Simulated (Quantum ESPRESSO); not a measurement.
**Cr2O3 (Eskolaite): which magnetic order is lowest**

Does Cr2O3 (Eskolaite) prefer parallel or opposed moments?

Calculated with Quantum ESPRESSO 7.5; PBEsol with U = 3.5 eV on Cr d (ortho-atomic projectors); plane waves with GBRV 1.5 PBEsol potentials, no spin-orbit coupling.

**1. Set-up**

The structure is trigonal, space group R-3c (No. 167). Conventional cell: a = 4.957 Å, b = 4.957 Å, c = 13.592 Å, α = 90.00°, β = 90.00°, γ = 120.00°. Nearest to Cr lie 6 O at 1.96 to 2.01 Å. Nearest to O lie 4 Cr at 1.96 to 2.01 Å. Farther neighbours and most contacts between anions are not listed.

The cell comes from the Crystallography Open Database.

**2. Start 1: ferro ++++**

The signs are those of the starting moments on the seeded atoms, the atoms that are given a moment.

pw.in reads:

```
&CONTROL
  calculation = 'scf'
  prefix = 'pwscf'
  outdir = './tmp'
  pseudo_dir = './pseudo'
  disk_io = 'nowf'
/
&SYSTEM
  ibrav = 0
  nat = 10
  ntyp = 2
  ecutwfc = 40
  ecutrho = 280
  nbnd = 66
  occupations = 'smearing'
  smearing = 'fd'
  degauss = 0.00367493
  nspin = 2
  starting_magnetization(1) = 0.2143
  starting_magnetization(2) = 0
/
&ELECTRONS
  conv_thr = 2d-08
  electron_maxstep = 150
  mixing_beta = 0.3
/
ATOMIC_SPECIES
Cr     51.9961 cr_pbesol_v1.5.uspp.F.UPF
O      15.9990 o_pbesol_v1.2.uspp.F.UPF
CELL_PARAMETERS angstrom
   2.4785000000    1.4309626422    4.5307666667
  -2.4785000000    1.4309626422    4.5307666667
   0.0000000000   -2.8619252844    4.5307666667
ATOMIC_POSITIONS crystal
Cr      0.3474800000    0.3474800000    0.3474800000
Cr      0.1525200000    0.1525200000    0.1525200000
Cr      0.6525200000    0.6525200000    0.6525200000
Cr      0.8474800000    0.8474800000    0.8474800000
O       0.5558000000    0.9442000000    0.2500000000
O       0.2500000000    0.5558000000    0.9442000000
O       0.9442000000    0.2500000000    0.5558000000
O       0.4442000000    0.0558000000    0.7500000000
O       0.7500000000    0.4442000000    0.0558000000
O       0.0558000000    0.7500000000    0.4442000000
K_POINTS automatic
6 6 6 0 0 0
HUBBARD {ortho-atomic}
U Cr-3d 3.5000
```

On the command line:

```sh
$ OMP_NUM_THREADS=1 mpirun -n 4 pw.x -nk 4 -in pw.in > pw.out
```

What it wrote:

```text
Program PWSCF v.7.5 starts

     Message from routine setup:
     using ibrav=0 with symmetry is DISCOURAGED, use correct ibrav instead

     K-points division:     npool     =       4
     Subspace diagonalization in iterative solution of the eigenvalue problem:

     G-vector sticks info
     --------------------
     sticks:   dense  smooth     PW     G-vecs:    dense   smooth      PW
     Sum        1855    1071    329                51357    22277    3781

     Using Slab Decomposition

     bravais-lattice index     =            0
     lattice parameter (alat)  =      10.1270  a.u.
     unit-cell volume          =     650.6340 (a.u.)^3
     number of atoms/cell      =           10
     number of atomic types    =            2
     number of electrons       =        92.00
     number of Kohn-Sham states=           66
     kinetic-energy cutoff     =      40.0000  Ry
     charge density cutoff     =     280.0000  Ry
     scf convergence threshold =      2.0E-08
     mixing beta               =       0.3000
     number of iterations used =            8  plain     mixing
     Exchange-correlation= SLA  PW   PSX  PSC
                           (   1   4  10   8   0   0   0)
     Hubbard projectors: ortho-atomic
     Hubbard parameters of DFT+U (Dudarev formulation) in eV:
     U(Cr-3d) =  3.5000

     Internal variables: lda_plus_u =T, lda_plus_u_kind = 0

     Internal variables: orbital_resolved =F, hub_pot_fix =F, apply_U = F

     celldm(1)=  10.126969  celldm(2)=   0.000000  celldm(3)=   0.000000
     celldm(4)=   0.000000  celldm(5)=   0.000000  celldm(6)=   0.000000

     crystal axes: (cart. coord. in units of alat)
               a(1) = (   0.462496   0.267022   0.845456 )
               a(2) = (  -0.462496   0.267022   0.845456 )
               a(3) = (   0.000000  -0.534045   0.845456 )

     reciprocal axes: (cart. coord. in units 2 pi/alat)
               b(1) = (  1.081090  0.624167  0.394264 )
               b(2) = ( -1.081090  0.624167  0.394264 )
               b(3) = (  0.000000 -1.248335  0.394264 )

     PseudoPot. # 1 for Cr read from file:
     cr_pbesol_v1.5.uspp.F.UPF
     Pseudo is Ultrasoft + core correction, Zval = 14.0
     Generated by new atomic code, or converted to UPF format
     Using radial grid of  857 points,  6 beta functions with:
                l(1) =   0
                l(2) =   0
                l(3) =   1
                l(4) =   1
                l(5) =   2
                l(6) =   2
     Q(r) pseudized with  8 coefficients,  rinner =    0.950   0.950   0.950
                                                       0.950   0.950

     PseudoPot. # 2 for O  read from file:
     o_pbesol_v1.2.uspp.F.UPF
     Pseudo is Ultrasoft + core correction, Zval =  6.0
     Generated by new atomic code, or converted to UPF format
     Using radial grid of  737 points,  5 beta functions with:
                l(1) =   0
                l(2) =   0
                l(3) =   1
                l(4) =   1
                l(5) =   2
     Q(r) pseudized with  8 coefficients,  rinner =    0.900   0.900   0.900
                                                       0.900   0.900

     atomic species   valence    mass     pseudopotential
     Cr               14.00    51.99610     Cr( 1.00)
     O                 6.00    15.99900     O ( 1.00)

     Starting magnetic structure
     atomic species   magnetization
     Cr              0.214
     O               0.000

     12 Sym. Ops., with inversion, found ( 6 have fractional translation)

   Cartesian axes

     site n.     atom                  positions (alat units)
         1        Cr     tau(   1) = (   0.0000000   0.0000000   0.8813373  )
         2        Cr     tau(   2) = (  -0.0000000   0.0000000   0.3868469  )
         3        Cr     tau(   3) = (   0.0000000   0.0000000   1.6550312  )
         4        Cr     tau(   4) = (  -0.0000000  -0.0000000   2.1495216  )
         5        O      tau(   5) = (  -0.1796336   0.2670224   1.4795483  )
         6        O      tau(   6) = (  -0.1414314  -0.2890785   1.4795483  )
         7        O      tau(   7) = (   0.3210650   0.0220561   1.4795483  )
         8        O      tau(   8) = (   0.1796336  -0.2670224   1.0568202  )
         9        O      tau(   9) = (   0.1414314   0.2890785   1.0568202  )
        10        O      tau(  10) = (  -0.3210650  -0.0220561   1.0568202  )

     number of k points=    32  Fermi-Dirac smearing, width (Ry)=  0.0037
                       cart. coord. in units 2pi/alat
        k(    1) = (   0.0000000   0.0000000   0.0000000), wk =   0.0046296
        k(    2) = (   0.0000000  -0.2080558   0.0657107), wk =   0.0277778
        k(    3) = (   0.0000000  -0.4161116   0.1314215), wk =   0.0277778
        k(    4) = (   0.0000000   0.6241674  -0.1971322), wk =   0.0138889
        k(    5) = (  -0.1801816  -0.1040279   0.1314215), wk =   0.0277778
        [... 27 further k-points ...]

     Dense  grid:    51357 G-vectors     FFT dimensions: (  54,  54,  54)

     Smooth grid:    22277 G-vectors     FFT dimensions: (  48,  48,  48)

     Check: negative core charge=   -0.000008
     Generating pointlists ...
     new r_m :   0.1512 (alat units)  1.5312 (a.u.) for type    1
     new r_m :   0.1512 (alat units)  1.5312 (a.u.) for type    2

     Initial potential from superposition of free atoms

     starting charge      87.9999, renormalised to      92.0000

     negative rho (up, down):  2.849E-04 1.648E-04

     STARTING HUBBARD OCCUPATIONS:

     =================== HUBBARD OCCUPATIONS ===================
     ------------------------ ATOM    1 ------------------------
     Tr[ns(  1)] (up, down, total) =   3.40000  0.00000  3.40000
     Atomic magnetic moment for atom   1 =   3.40000
     [... lines left out ...]
     ------------------------ ATOM    2 ------------------------
     Tr[ns(  2)] (up, down, total) =   3.40000  0.00000  3.40000
     Atomic magnetic moment for atom   2 =   3.40000
     [... lines left out ...]
     ------------------------ ATOM    3 ------------------------
     Tr[ns(  3)] (up, down, total) =   3.40000  0.00000  3.40000
     Atomic magnetic moment for atom   3 =   3.40000
     [... lines left out ...]
     ------------------------ ATOM    4 ------------------------
     Tr[ns(  4)] (up, down, total) =   3.40000  0.00000  3.40000
     Atomic magnetic moment for atom   4 =   3.40000
     [... lines left out ...]
     Number of occupied Hubbard levels =   13.6000

     Atomic wfc used for Hubbard projectors are orthogonalized

     Starting wfcs are   64 randomized atomic wfcs +    2 random wfcs

     Self-consistent Calculation

     iteration #  1     ecut=    40.00 Ry     beta= 0.30
     Davidson diagonalization with overlap
     ethr =  1.00E-02,  avg # of iterations =  5.3

     =================== HUBBARD OCCUPATIONS ===================
     ------------------------ ATOM    1 ------------------------
     Tr[ns(  1)] (up, down, total) =   3.29426  0.30273  3.59699
     Atomic magnetic moment for atom   1 =   2.99153
     [... lines left out ...]
     ------------------------ ATOM    2 ------------------------
     Tr[ns(  2)] (up, down, total) =   3.29426  0.30273  3.59699
     Atomic magnetic moment for atom   2 =   2.99153
     [... lines left out ...]
     ------------------------ ATOM    3 ------------------------
     Tr[ns(  3)] (up, down, total) =   3.29426  0.30273  3.59699
     Atomic magnetic moment for atom   3 =   2.99153
     [... lines left out ...]
     ------------------------ ATOM    4 ------------------------
     Tr[ns(  4)] (up, down, total) =   3.29426  0.30273  3.59699
     Atomic magnetic moment for atom   4 =   2.99153
     [... lines left out ...]
     Number of occupied Hubbard levels =   14.3880

     negative rho (up, down):  0.000E+00 5.289E-03

     total energy              =    -894.25568595 Ry
     estimated scf accuracy    <       3.59478517 Ry

     total magnetization       =    12.00 Bohr mag/cell
     absolute magnetization    =    12.35 Bohr mag/cell

     iteration #  2     ecut=    40.00 Ry     beta= 0.30
     Davidson diagonalization with overlap
     ethr =  3.91E-03,  avg # of iterations =  1.6

     negative rho (up, down):  0.000E+00 8.453E-03

     total energy              =    -894.89374054 Ry
     estimated scf accuracy    <       0.23502532 Ry

     total magnetization       =    12.00 Bohr mag/cell
     absolute magnetization    =    12.53 Bohr mag/cell

     iteration #  3     ecut=    40.00 Ry     beta= 0.30
     Davidson diagonalization with overlap
     ethr =  2.55E-04,  avg # of iterations =  3.2

     negative rho (up, down):  0.000E+00 1.243E-02

     total energy              =    -894.94079598 Ry
     estimated scf accuracy    <       0.07586426 Ry

     total magnetization       =    12.00 Bohr mag/cell
     absolute magnetization    =    12.62 Bohr mag/cell

     [... further iterations left out ...]

     iteration #  8     ecut=    40.00 Ry     beta= 0.30
     Davidson diagonalization with overlap
     ethr =  2.93E-08,  avg # of iterations =  1.5

     negative rho (up, down):  0.000E+00 1.614E-02

     total energy              =    -894.95855480 Ry
     estimated scf accuracy    <       0.00001131 Ry

     total magnetization       =    12.00 Bohr mag/cell
     absolute magnetization    =    12.72 Bohr mag/cell

     iteration #  9     ecut=    40.00 Ry     beta= 0.30
     Davidson diagonalization with overlap
     ethr =  1.23E-08,  avg # of iterations =  2.0

     negative rho (up, down):  0.000E+00 1.614E-02

     total energy              =    -894.95855976 Ry
     estimated scf accuracy    <       0.00000051 Ry

     total magnetization       =    12.00 Bohr mag/cell
     absolute magnetization    =    12.72 Bohr mag/cell

     iteration # 10     ecut=    40.00 Ry     beta= 0.30
     Davidson diagonalization with overlap
     ethr =  5.58E-10,  avg # of iterations =  2.3

     negative rho (up, down):  0.000E+00 1.614E-02

     total energy              =    -894.95856040 Ry
     estimated scf accuracy    <       0.00000174 Ry

     total magnetization       =    12.00 Bohr mag/cell
     absolute magnetization    =    12.72 Bohr mag/cell

     iteration # 11     ecut=    40.00 Ry     beta= 0.30
     Davidson diagonalization with overlap
     ethr =  5.58E-10,  avg # of iterations =  2.0

     negative rho (up, down):  0.000E+00 1.614E-02

     Magnetic moment per site  (integrated on atomic sphere of radius R)
     atom   1 (R=0.151)  charge= 10.8436  magn=  2.4975
     atom   2 (R=0.151)  charge= 10.8436  magn=  2.4975
     atom   3 (R=0.151)  charge= 10.8436  magn=  2.4975
     atom   4 (R=0.151)  charge= 10.8436  magn=  2.4975
     atom   5 (R=0.151)  charge=  5.4688  magn= -0.0478
     atom   6 (R=0.151)  charge=  5.4688  magn= -0.0478
     atom   7 (R=0.151)  charge=  5.4688  magn= -0.0478
     atom   8 (R=0.151)  charge=  5.4688  magn= -0.0478
     atom   9 (R=0.151)  charge=  5.4688  magn= -0.0478
     atom  10 (R=0.151)  charge=  5.4688  magn= -0.0478

     End of self-consistent calculation

     =================== HUBBARD OCCUPATIONS ===================
     ------------------------ ATOM    1 ------------------------
     Tr[ns(  1)] (up, down, total) =   3.60595  0.54441  4.15035
     Atomic magnetic moment for atom   1 =   3.06154
     [... lines left out ...]
     ------------------------ ATOM    2 ------------------------
     Tr[ns(  2)] (up, down, total) =   3.60595  0.54441  4.15035
     Atomic magnetic moment for atom   2 =   3.06154
     [... lines left out ...]
     ------------------------ ATOM    3 ------------------------
     Tr[ns(  3)] (up, down, total) =   3.60595  0.54441  4.15035
     Atomic magnetic moment for atom   3 =   3.06154
     [... lines left out ...]
     ------------------------ ATOM    4 ------------------------
     Tr[ns(  4)] (up, down, total) =   3.60595  0.54441  4.15035
     Atomic magnetic moment for atom   4 =   3.06154
     [... lines left out ...]
     Number of occupied Hubbard levels =   16.6014

     [... lines left out ...]
     the Fermi energy is    12.6429 ev

!    total energy              =    -894.95856165 Ry
     estimated scf accuracy    <       0.00000001 Ry
     smearing contrib. (-TS)   =      -0.00000000 Ry
     internal energy E=F+TS    =    -894.95856165 Ry

     The total energy is F=E-TS. E is the sum of the following terms:
     one-electron contribution =    -365.80322880 Ry
     hartree contribution      =     231.94952166 Ry
     xc contribution           =    -132.82916029 Ry
     ewald contribution        =    -628.76144723 Ry
     Hubbard energy            =       0.48575302 Ry

     total magnetization       =    12.00 Bohr mag/cell
     absolute magnetization    =    12.72 Bohr mag/cell

     convergence has been achieved in  11 iterations

=------------------------------------------------------------------------------=
   JOB DONE.
=------------------------------------------------------------------------------=
```

It took 83 s on 4 MPI ranks of Arm Neoverse V2, shared host; peak memory 0.71 GiB.

Spin moment in the atom's sphere by atom:

| atom | spin moment in the atom's sphere (μB) |
| --- | --- |
| Cr1 | 2.50 |
| Cr2 | 2.50 |
| Cr3 | 2.50 |
| Cr4 | 2.50 |
| O5 | -0.05 |
| O6 | -0.05 |
| O7 | -0.05 |
| O8 | -0.05 |
| O9 | -0.05 |
| O10 | -0.05 |

Numbers from this step:

- smearing term TS: 2.18e-11 eV
- magnetization: 12 μB
- absolute magnetization: 12.72 μB
- final state: ferromagnetic

[end of part 1 of 3]

[Logs and program files are shortened in this print: banners, set-up blocks, solver, clock and traceback lines can be left out without a mark of their own.]

[Logs are printed without paths, hosts, clocks, repeated set-up lines and the standing remarks that a program may print on its own settings, such as how far it seeks lower states.]

[Hosts, paths, dates, database ids (printed as entryN), source tags and the programs' standing remarks are cut or masked in the printed files.]

[Where a cell is said to come from a database of computed structures, the database is the Materials Project.]
